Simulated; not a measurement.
# Photoemission of Si(111) with OH, part 4 of 4

Aim: core-level components, unfolded bands and work function of Si(111) with OH.

unnamed code; DFT, PBE, plane-wave PAW, scalar-relativistic; PAW set soft_1 (the session's first sound run).

So far, gap on the k-mesh (eV): step 2 (relaxation) 0.930; step 3 (layer-resolved bands, DOS and potential) 0.930.

## 6. Z+1 stand-in on atom 13

System of this step: Si23PH8O4. The cell holds 36 atoms: 8 H, 4 O, 23 Si and 1 P. Cell: a = 7.679 Å, b = 7.679 Å, c = 24.634 Å, α = 90.0°, β = 90.0°, γ = 60.0°. It derives from Si. Regions: ad, 8 atoms (4 O and 4 H); L1, 4 atoms (4 Si); L2, 4 atoms (1 P and 3 Si); L3, 4 atoms (4 Si); mid, 4 atoms (4 Si); rest, 12 atoms (8 Si and 4 H). Vacuum lies along c.

The same swap on atom 13.

input.yaml reads:

```yaml
crystal:
  lattice:
    - [7.6791796437, 0.0, 0.0]
    - [3.8395898218, 6.6503646517, 0.0]
    - [0.0, 0.0, 24.6337769138]
  atoms:
    - { symbol: H, position: [0.0538299551, 0.0501956295, 0.7186085187] }
    - { symbol: H, position: [0.5538299551, 0.0501956295, 0.7186085187] }
    - { symbol: H, position: [0.0538299551, 0.5501956295, 0.7186085187] }
    - { symbol: H, position: [0.5538299551, 0.5501956295, 0.7186085187] }
    - { symbol: O, position: [-0.0118013152, -0.0125516255, 0.6996814812] }
    - { symbol: O, position: [0.4881986848, -0.0125516255, 0.6996814812] }
    - { symbol: O, position: [-0.0118013152, 0.4874483745, 0.6996814812] }
    - { symbol: O, position: [0.4881986848, 0.4874483745, 0.6996814812] }
    - { symbol: Si, position: [-0.0021119165, -0.0036261517, 0.6313534155] }
    - { symbol: Si, position: [0.4978880835, -0.0036261517, 0.6313534155] }
    - { symbol: Si, position: [-0.0021119165, 0.4963738483, 0.6313534155] }
    - { symbol: Si, position: [0.4978880835, 0.4963738483, 0.6313534155] }
    - { symbol: P, position: [0.8316492104, 0.330243596, 0.5994344343] }
    - { symbol: Si, position: [0.3316492104, 0.330243596, 0.5994344343] }
    - { symbol: Si, position: [0.8316492104, 0.830243596, 0.5994344343] }
    - { symbol: Si, position: [0.3316492104, 0.830243596, 0.5994344343] }
    - { symbol: Si, position: [0.8336799645, 0.3330989686, 0.5034236864] }
    - { symbol: Si, position: [0.3336799645, 0.3330989686, 0.5034236864] }
    - { symbol: Si, position: [0.8336799645, 0.8330989686, 0.5034236864] }
    - { symbol: Si, position: [0.3336799645, 0.8330989686, 0.5034236864] }
    - { symbol: Si, position: [0.1669937934, 0.1664838496, 0.4710523311] }
    - { symbol: Si, position: [0.6669937934, 0.1664838496, 0.4710523311] }
    - { symbol: Si, position: [0.1669937934, 0.6664838496, 0.4710523311] }
    - { symbol: Si, position: [0.6669937934, 0.6664838496, 0.4710523311] }
    - { symbol: Si, position: [0.166666667, 0.166666667, 0.375247085] }
    - { symbol: Si, position: [0.666666667, 0.166666667, 0.375247085] }
    - { symbol: Si, position: [0.166666667, 0.666666667, 0.375247085] }
    - { symbol: Si, position: [0.666666667, 0.666666667, 0.375247085] }
    - { symbol: Si, position: [0.0, 0.0, 0.343430893] }
    - { symbol: Si, position: [0.5, 0.0, 0.343430893] }
    - { symbol: Si, position: [0.0, 0.5, 0.343430893] }
    - { symbol: Si, position: [0.5, 0.5, 0.343430893] }
    - { symbol: H, position: [0.0, 0.0, 0.284162677] }
    - { symbol: H, position: [0.5, 0.0, 0.284162677] }
    - { symbol: H, position: [0.0, 0.5, 0.284162677] }
    - { symbol: H, position: [0.5, 0.5, 0.284162677] }
kpoints:
  mp_grid: { grid: [3, 3, 1] }
scf:
  occupations: { method: fermi_dirac, width: 0.02 }
  n_extra_bands: 27
hamiltonian:
  xc: pbe
  pseudopotentials: { kind: paw, paw: { folder: soft_1 } }
output:
  forces: true
  write_potential: true
  volumetric_format: []
efield:
  axis: 3
  dipole_correction: true
```

On the command line:

```console
> dft run input.yaml --threads 4 --pin off --max-ram 11264MiB --backend cpu --events-out ev --progress --plain --runs-dir out
```

Numbers of over 12 decimals in the logs are rounded to 6 here.

The program printed:

```text
[...]
Crystal: 36 atoms, lattice volume = 1258.031 Å³
Basis set: ecut = 420 eV, 24545 PW (Γ), exchange–correlation on 108×108×360 points (8 copies of the dense FFT grid, shifted against one another)
Bands: 92, of which v1, the nominal top of the filled ones, is band 65 counted from 1 (64 counted from 0)
Symmetry: 1 space group operations
[...]
k-point 1: bands = [... 61 lower, -1.1229, -0.9203, -0.4006, 1.0872, 1.5442, 1.7722, 1.8481, 1.9106, ... 23 higher]
  k-point 2: bands = [... 61 lower, -1.1218, -0.9165, -0.3991, 1.0893, 1.5457, 1.7734, 1.8463, 1.9098, ... 23 higher]
  k-point 4: bands = [... 61 lower, -1.3877, -1.3470, -1.2453, 1.9613, 2.0443, 2.1961, 2.2900, 2.4197, ... 23 higher]
[key lines of the parts left out:]
SCF converged after 14 iterations
Free energy (F): -17777.046622 eV
Fermi energy:    1.076861 eV
Dipole field:    D = 0.021922 V/Å  (p = 0.152406 e·Å, saw-weighted, corrected)
Work function:   Φ+ = 3.0713 eV   Φ− = 3.6113 eV
```

Wall time 53 s (4 threads of Intel Xeon at 2.50GHz (Skylake/Cascade Lake), shared host); peak memory 2.6 GiB.

Numbers from this step:

* free energy: -17777.0466 eV
* energy at zero smearing: -17777.0370 eV
* smearing term TS: 0.01930 eV
* Fermi energy: 1.077 eV

## 7. Z+1 stand-in on atom 21

System of this step: Si23PH8O4. The cell holds 36 atoms: 8 H, 4 O, 23 Si and 1 P. Cell: a = 7.679 Å, b = 7.679 Å, c = 24.634 Å, α = 90.0°, β = 90.0°, γ = 60.0°. It derives from Si. Regions: ad, 8 atoms (4 O and 4 H); L1, 4 atoms (4 Si); L2, 4 atoms (4 Si); L3, 4 atoms (4 Si); mid, 4 atoms (1 P and 3 Si); rest, 12 atoms (8 Si and 4 H). Vacuum lies along c.

The same swap on atom 21.

input.yaml: that of step 6 with these lines changed.

```diff
@@ -18,3 +18,3 @@
     - { symbol: Si, position: [0.4978880835, 0.4963738483, 0.6313534155] }
-    - { symbol: P, position: [0.8316492104, 0.330243596, 0.5994344343] }
+    - { symbol: Si, position: [0.8316492104, 0.330243596, 0.5994344343] }
     - { symbol: Si, position: [0.3316492104, 0.330243596, 0.5994344343] }
@@ -26,3 +26,3 @@
     - { symbol: Si, position: [0.3336799645, 0.8330989686, 0.5034236864] }
-    - { symbol: Si, position: [0.1669937934, 0.1664838496, 0.4710523311] }
+    - { symbol: P, position: [0.1669937934, 0.1664838496, 0.4710523311] }
     - { symbol: Si, position: [0.6669937934, 0.1664838496, 0.4710523311] }
```

The program printed:

```text
[...]
Crystal: 36 atoms, lattice volume = 1258.031 Å³
Basis set: ecut = 420 eV, 24545 PW (Γ), exchange–correlation on 108×108×360 points (8 copies of the dense FFT grid, shifted against one another)
Bands: 92, of which v1, the nominal top of the filled ones, is band 65 counted from 1 (64 counted from 0)
Symmetry: 1 space group operations
[...]
k-point 1: bands = [... 61 lower, -1.0859, -0.9423, -0.4559, 0.8890, 1.5460, 1.6971, 1.7816, 1.8967, ... 23 higher]
  k-point 2: bands = [... 61 lower, -1.0811, -0.9393, -0.4511, 0.8901, 1.5457, 1.6987, 1.7833, 1.8947, ... 23 higher]
  k-point 4: bands = [... 61 lower, -1.4765, -1.3313, -1.2591, 1.7462, 2.0154, 2.1574, 2.2547, 2.3423, ... 23 higher]
[key lines of the parts left out:]
SCF converged after 17 iterations
Free energy (F): -17776.909411 eV
Fermi energy:    0.897471 eV
Dipole field:    D = 0.002489 V/Å  (p = 0.017301 e·Å, saw-weighted, corrected)
Work function:   Φ+ = 3.5184 eV   Φ− = 3.5797 eV
```

It took 69 s on 4 threads; peak memory 2.6 GiB.

Numbers from this step:

```
free energy             : -17776.9094 eV
energy at zero smearing : -17776.8993 eV
smearing term TS        : 0.02027 eV
Fermi energy            : 0.8975 eV
```

## 8. Shifts from the Z+1 runs

An atom with a screened core hole acts like the next element, so the difference of two such total energies is the shift between the two sites; positive is more bound. Shifts count from the last listed atom of each element.

| atom | region | replaced by | shell meant | free energy (eV) | shift (eV) |
| --- | --- | --- | --- | --- | --- |
| Si9 | layer 1 | P | 2p | -17776.034 | +0.88 |
| Si12 | layer 1 | P | 2p | -17776.034 | +0.88 |
| Si13 | layer 2 | P | 2p | -17777.047 | -0.14 |
| Si21 | middle | P | 2p | -17776.909 | +0.00 |

The stand-in's nearest image is 7.7 Å away. The method gives no absolute levels and the same shift for every shell of an atom. Sites with equal energies can be equivalent by symmetry.

## 9. Other settings

This step: DFT, PBE, plane-wave PAW, default files, scalar-relativistic; changed: hamiltonian.pseudopotentials = {"kind": "paw", "source": "jth"}, scf.occupations.method = "gaussian", scf.occupations.width = 0.05 (unnamed code).

System of this step: Si6H2O. The cell holds 36 atoms: 8 H, 4 O and 24 Si. Cell: a = 7.679 Å, b = 7.679 Å, c = 24.634 Å, α = 90.0°, β = 90.0°, γ = 60.0°. It derives from Si. How the cell was made: terminated face; group: OH; share of top atoms: 1; rest: H; oxygen in back bonds: 0; lower face: H. Regions: ad, 8 atoms (4 O and 4 H); L1, 4 atoms (4 Si); L2, 4 atoms (4 Si); L3, 4 atoms (4 Si); mid, 4 atoms (4 Si); rest, 12 atoms (8 Si and 4 H). Vacuum lies along c.

Some settings are changed to see whether the read-outs move.

input.yaml: that of step 7 with these lines changed.

```diff
@@ -26,3 +26,3 @@
     - { symbol: Si, position: [0.3336799645, 0.8330989686, 0.5034236864] }
-    - { symbol: P, position: [0.1669937934, 0.1664838496, 0.4710523311] }
+    - { symbol: Si, position: [0.1669937934, 0.1664838496, 0.4710523311] }
     - { symbol: Si, position: [0.6669937934, 0.1664838496, 0.4710523311] }
@@ -45,7 +45,7 @@
 scf:
-  occupations: { method: fermi_dirac, width: 0.02 }
-  n_extra_bands: 27
+  occupations: { method: gaussian, width: 0.05 }
+  n_extra_bands: 36
 hamiltonian:
   xc: pbe
-  pseudopotentials: { kind: paw, paw: { folder: soft_1 } }
+  pseudopotentials: { kind: paw, source: jth }
 output:
@@ -54,2 +54,14 @@
   volumetric_format: []
+  dos:
+    projected:
+      site_lists:
+        adsorbate: [4, 0, 5, 1, 6, 2, 7, 3]
+        layer_1: [8, 9, 10, 11]
+        layer_2: [12, 13, 14, 15]
+        layer_3: [16, 17, 18, 19]
+        middle: [20, 21, 22, 23]
+        other_layers: [24, 25, 26, 27, 28, 29, 30, 31, 32, 33, 34, 35]
+    de: 0.05
+    e_range: [-30, 12]
+    method: { smearing: { sigma: 0.12, scheme: gaussian } }
 efield:
```

The program printed:

```text
Warning: <dir> the checks of this H dataset prove no rule for summing its radial tables, as where they were carried onto another mesh than they were made on, and Gregory's rule is taken, under which a leading mesh point left out moves its sums only by what lay on the interval it spanned. That does not make them correct, and they differ from Quantum ESPRESSO's on this file; a re-export a fraction of a mesh step off can move them. hamiltonian.pseudopotentials.radial_quadrature: simpson_from_first_knot sums it by `pw.x`'s rule; on a PAW file no value gives `pw.x`'s numbers. What more to know: hamiltonian.pseudopotentials.radial_quadrature, in the input reference
Warning: <dir> the checks of this O dataset prove no rule for summing its radial tables, as where they were carried onto another mesh than they were made on, and Gregory's rule is taken, under which a leading mesh point left out moves its sums only by what lay on the interval it spanned. That does not make them correct, and they differ from Quantum ESPRESSO's on this file; a re-export a fraction of a mesh step off can move them. hamiltonian.pseudopotentials.radial_quadrature: simpson_from_first_knot sums it by `pw.x`'s rule; on a PAW file no value gives `pw.x`'s numbers. What more to know: hamiltonian.pseudopotentials.radial_quadrature, in the input reference
Warning: <dir> the checks of this Si dataset prove no rule for summing its radial tables, as where they were carried onto another mesh than they were made on, and Gregory's rule is taken, under which a leading mesh point left out moves its sums only by what lay on the interval it spanned. That does not make them correct, and they differ from Quantum ESPRESSO's on this file; a re-export a fraction of a mesh step off can move them. hamiltonian.pseudopotentials.radial_quadrature: simpson_from_first_knot sums it by `pw.x`'s rule; on a PAW file no value gives `pw.x`'s numbers. What more to know: hamiltonian.pseudopotentials.radial_quadrature, in the input reference
[...]
Crystal: 36 atoms, lattice volume = 1258.031 Å³
Basis set: ecut = 1380 eV, 146471 PW (Γ), exchange–correlation on 240×240×750 points (8 copies of the dense FFT grid, shifted against one another)
Bands: 100, of which v1, the nominal top of the filled ones, is band 64 counted from 1 (63 counted from 0)
Symmetry: 4 space group operations
[...]
k-points: 5 of 9 (time reversal used)
[...]
SCF iter   1: F=—  HF=-17665.348863 eV  |F-HF|=—  |Δ(HF+E_count)|=         —  Δρ=5.44e-2  dr2=3.55e1  ethr=3.10e-3  p=-0.000 e·Å  D=-1.74e-9 V/Å  ΔV_dip=0.00 eV  dr2_dipole=6.10e-2  V_vac-E_F(+/−)=6.22/6.22 eV  ⟨swp⟩=9.2  Hψ=3999  notcnv=0  defer=53
[...]
SCF iter  11: F=-17655.539237 eV  HF=-17655.539237 eV  |F-HF|=4.18e-9  |Δ(HF+E_count)|=   4.25e-9  Δρ=1.37e-6  dr2=2.06e-8  ethr=7.81e-11  p=0.045 e·Å  D=6.47e-3 V/Å  ΔV_dip=-0.16 eV  dr2_dipole=2.47e-10  V_vac-E_F(+/−)=3.85/4.01 eV  ⟨swp⟩=36.8  Hψ=8562  notcnv=0
SCF 1 converged in 11 iterations: F = -17655.539237 eV  dr2 = 2.06e-8
[...]
SCF converged after 11 iterations
the last check of whether an eigenvalue changes by more than its tolerance under the output density was not made (no_room)
Free energy (F): -17655.539237 eV
[...]
Internal energy: -17655.539237 eV  (E = F + TS)
E sigma→0 (E₀):  -17655.539237 eV
Fermi energy:    0.532257 eV
Dipole field:    D = 0.006463 V/Å  (p = 0.044935 e·Å, saw-weighted, corrected)
Work function:   Φ+ = 3.8490 eV   Φ− = 4.0082 eV
[...]
--- Forces (eV/Å), atoms counted from 1 ---
  atom   1  H      0.01668115     0.01120614     0.03429154
  atom   2  H      0.01668115     0.01120614     0.03429154
  atom   3  H      0.01668115     0.01120614     0.03429154
  atom   4  H      0.01668115     0.01120614     0.03429154
  atom   5  O     -0.00020554    -0.00548032    -0.14594201
  atom   6  O     -0.00020554    -0.00548032    -0.14594201
  atom   7  O     -0.00020554    -0.00548032    -0.14594201
  atom   8  O     -0.00020554    -0.00548032    -0.14594201
  atom   9  Si    -0.01938562    -0.00261559     0.10013766
  atom  10  Si    -0.01938562    -0.00261559     0.10013766
  atom  11  Si    -0.01938562    -0.00261559     0.10013766
  atom  12  Si    -0.01938562    -0.00261559     0.10013766
  atom  13  Si     0.00240646    -0.00151520     0.00399875
  atom  14  Si     0.00240646    -0.00151520     0.00399875
  atom  15  Si     0.00240646    -0.00151520     0.00399875
  atom  16  Si     0.00240646    -0.00151520     0.00399875
  atom  17  Si    -0.00070809     0.00151718    -0.00132703
  atom  18  Si    -0.00070809     0.00151718    -0.00132703
  atom  19  Si    -0.00070809     0.00151718    -0.00132703
  atom  20  Si    -0.00070809     0.00151718    -0.00132703
  atom  21  Si     0.00005509    -0.00082380     0.00117054
  atom  22  Si     0.00005509    -0.00082380     0.00117054
  atom  23  Si     0.00005509    -0.00082380     0.00117054
  atom  24  Si     0.00005509    -0.00082380     0.00117054
  atom  25  Si     0.00089316    -0.00250303    -0.07722431
  atom  26  Si     0.00089316    -0.00250303    -0.07722431
  atom  27  Si     0.00089316    -0.00250303    -0.07722431
  atom  28  Si     0.00089316    -0.00250303    -0.07722431
  atom  29  Si    -0.00021145     0.00079149     0.82952449
  atom  30  Si    -0.00021145     0.00079149     0.82952449
  atom  31  Si    -0.00021145     0.00079149     0.82952449
  atom  32  Si    -0.00021145     0.00079149     0.82952449
  atom  33  H      0.00048389    -0.00057184    -0.74465575
  atom  34  H      0.00048389    -0.00057184    -0.74465575
  atom  35  H      0.00048389    -0.00057184    -0.74465575
  atom  36  H      0.00048389    -0.00057184    -0.74465575
  max |Σ_I F_I| component: 1.05e-4 eV/Å
--- Band table (eV; the first three rows and the last of 5) ---
  k-point 0: bands = [... 60 lower, -0.4887, -0.4280, -0.0408, 0.0596, 1.0063, 1.0074, 1.0196, 1.4786, ... 32 higher]
  k-point 1: bands = [... 60 lower, -1.3832, -1.0251, -0.9478, -0.4116, 1.1389, 1.7476, 1.8052, 1.9170, ... 32 higher]
  k-point 2: bands = [... 60 lower, -1.3868, -1.0206, -0.9446, -0.4078, 1.1409, 1.7496, 1.8071, 1.9135, ... 32 higher]
  k-point 4: bands = [... 60 lower, -1.6789, -1.3822, -1.2914, -1.2897, 2.0819, 2.2146, 2.2831, 2.2835, ... 32 higher]
```

Run time: 7 min. Hardware: 4 threads; peak memory 8.5 GiB; 25 min of CPU time.

This step gave:

```yaml
free_energy: -17655.5392 eV
fermi_energy: 0.5323 eV
symmetry_operations: 4
gap_on_the_k_mesh: 0.9467 eV
share_of_occupied_states_in_no_projected_shell: 0.0112 of the occupied states in the window
ionisation_potential_upper_face: 4.322 eV
upper_vacuum_level_less_the_lowest_empty_level_kohn_sham_affinity: 3.375 eV
ionisation_potential_lower_face: 4.481 eV
```

Simulated valence spectra by photon energy, shown to 13 eV, since a deeper line would dwarf them at some energies; the 100 % can be that line's tail at the edge; this run's widths, added to any smearing of the DOS itself: Gaussian 0.35 eV, Lorentzian 0.2 eV plus 0.03 an eV of depth. The intensity by binding energy, zero at the valence-band maximum; values in % of the maximum within 13 eV:

| binding energy (eV) | 21.2 eV | 60 eV | 1486.7 eV | 9251.7 eV |
| --- | --- | --- | --- | --- |
| -1 | 0.666 | 0.664 | 1.42 | 0.723 |
| 0 | 2.06 | 2.00 | 5.80 | 1.77 |
| 1 | 8.40 | 8.09 | 22.7 | 6.40 |
| 2 | 23.3 | 22.5 | 57.3 | 23.5 |
| 3 | 33.6 | 32.9 | 56.4 | 26.2 |
| 4 | 98.0 | 98.0 | 79.4 | 34.1 |
| 5 | 49.8 | 50.9 | 60.0 | 31.9 |
| 6 | 20.3 | 20.3 | 64.4 | 49.9 |
| 7 | 15.0 | 14.4 | 63.6 | 57.3 |
| 8 | 41.9 | 38.3 | 78.1 | 65.2 |
| 9 | 25.9 | 23.5 | 71.5 | 71.8 |
| 10 | 17.8 | 16.4 | 86.3 | 87.2 |
| 11 | 4.55 | 4.45 | 46.2 | 49.2 |
| 12 | - | 1.29 | 11.8 | 12.4 |

Spectra as before, but with a recipe of its own (widths, and in some runs the light), which changes peak heights and what is resolved: Gaussian 0.35 eV, Lorentzian 0.2 eV plus 0.03 times the binding energy, linear light, analyser at 54.7°, emission 75° from the normal, Fermi edge at 77 K; some photon energies differ too.

Side by side:

| quantity | this run | base run | difference |
| --- | --- | --- | --- |
| ionisation potential, upper face (eV) | 4.3216 | 4.2929 | 0.0287 |
| upper vacuum level less the lowest empty level (Kohn–Sham affinity) (eV) | 3.3748 | 3.3626 | 0.0122 |
| gap on the k-mesh (eV) | 0.94675 | 0.93039 | 0.0164 |

The ionisation potential, upper vacuum level less the lowest empty level (Kohn–Sham affinity) and gap on the k-mesh move by 0.03 eV at most against the base run, so this change doesn't matter for them.

## 10. What came out

| Item | Value |
| --- | --- |
| ionisation potential | 4.29 eV (upper face; lower face 4.48 eV) |
| electron affinity (Kohn–Sham) | 3.36 eV (slab's lowest empty level against the upper vacuum) |
| Si core shifts among the listed atoms, from the last listed one | -0.14 to +0.88 eV |

What this shows: The valence top of Si(111) with OH lies 4.29 eV (upper face; lower face 4.48 eV) below the vacuum and the lowest empty level 3.36 eV below the vacuum of the upper face. No level with weight over 0.3 between −3.0 and 3.0 eV at the labelled points has over 60 % of its weight in the top region and under 6 % in the middle, the test used here for a surface state; levels near these limits can still be surface states of a thicker slab. The upper face's value lies 0.19 eV below that of the hydrogen-covered lower face; the difference is the dipole step of the groups. Core shifts by the Z+1 route: Si -0.14 to +0.88 eV. Among the sites run, the most bound Si 2p level is that of Si9 (layer 1), tied with Si12, bonded to 3 Si and 1 O; the least bound, 1.01 eV shallower, that of Si13 (layer 2), bonded to 4 Si. That is the order that electronegative neighbours give as a rule, though screening of the hole enters too. With the next element in place the extra electron enters the lowest empty band of the cell, and its attraction to the stand-in enters the order. At 21.2 eV the valence spectrum has its highest listed peaks within 10.8 eV at 1.8 eV (O 2p), 2.9 eV (O 2p), 4.1 eV (O 2p), 8.0 eV (O 2p) and 9.3 eV (O 2p). At 1486.7 eV the valence spectrum has its highest listed peaks within 13 eV at 1.8 eV (Si 3p), 4.1 eV (mixed, Si 3s leading), 6.5 eV (Si 3s), 8.0 eV (Si 3s) and 9.5 eV (Si 3s). The shell named is the one with most of the intensity, cross sections included, not always the one with most states there. In the main run, from 1486.7 eV towards hard X-rays the Si 3s share grows by 22 points, as its cross section falls more slowly with photon energy than those of the shells it gains on. The spectra rest on a 3×3×1 mesh, so closely spaced maxima can be ripples of the mesh. The slab's own atoms span 7.1 Å, so bulk bands appear as a few quantum-well levels, and states of the two faces can mix. The affinity uses the Kohn–Sham gap, which is too small, so the true affinity is lower and the true ionisation potential usually higher.

[Logs are printed without paths, hosts, clocks, repeated set-up lines and the standing remarks that a program may print on its own settings, such as how far it seeks lower states.]

[Hosts, paths, dates, database ids (printed as entryN), source tags and the programs' standing remarks are cut or masked in the printed files.]

[Maps of the electrostatic potential energy from the unnamed code leave out the sawtooth potential of an applied field or a dipole correction, so their vacuum need not be flat; work functions include it.]
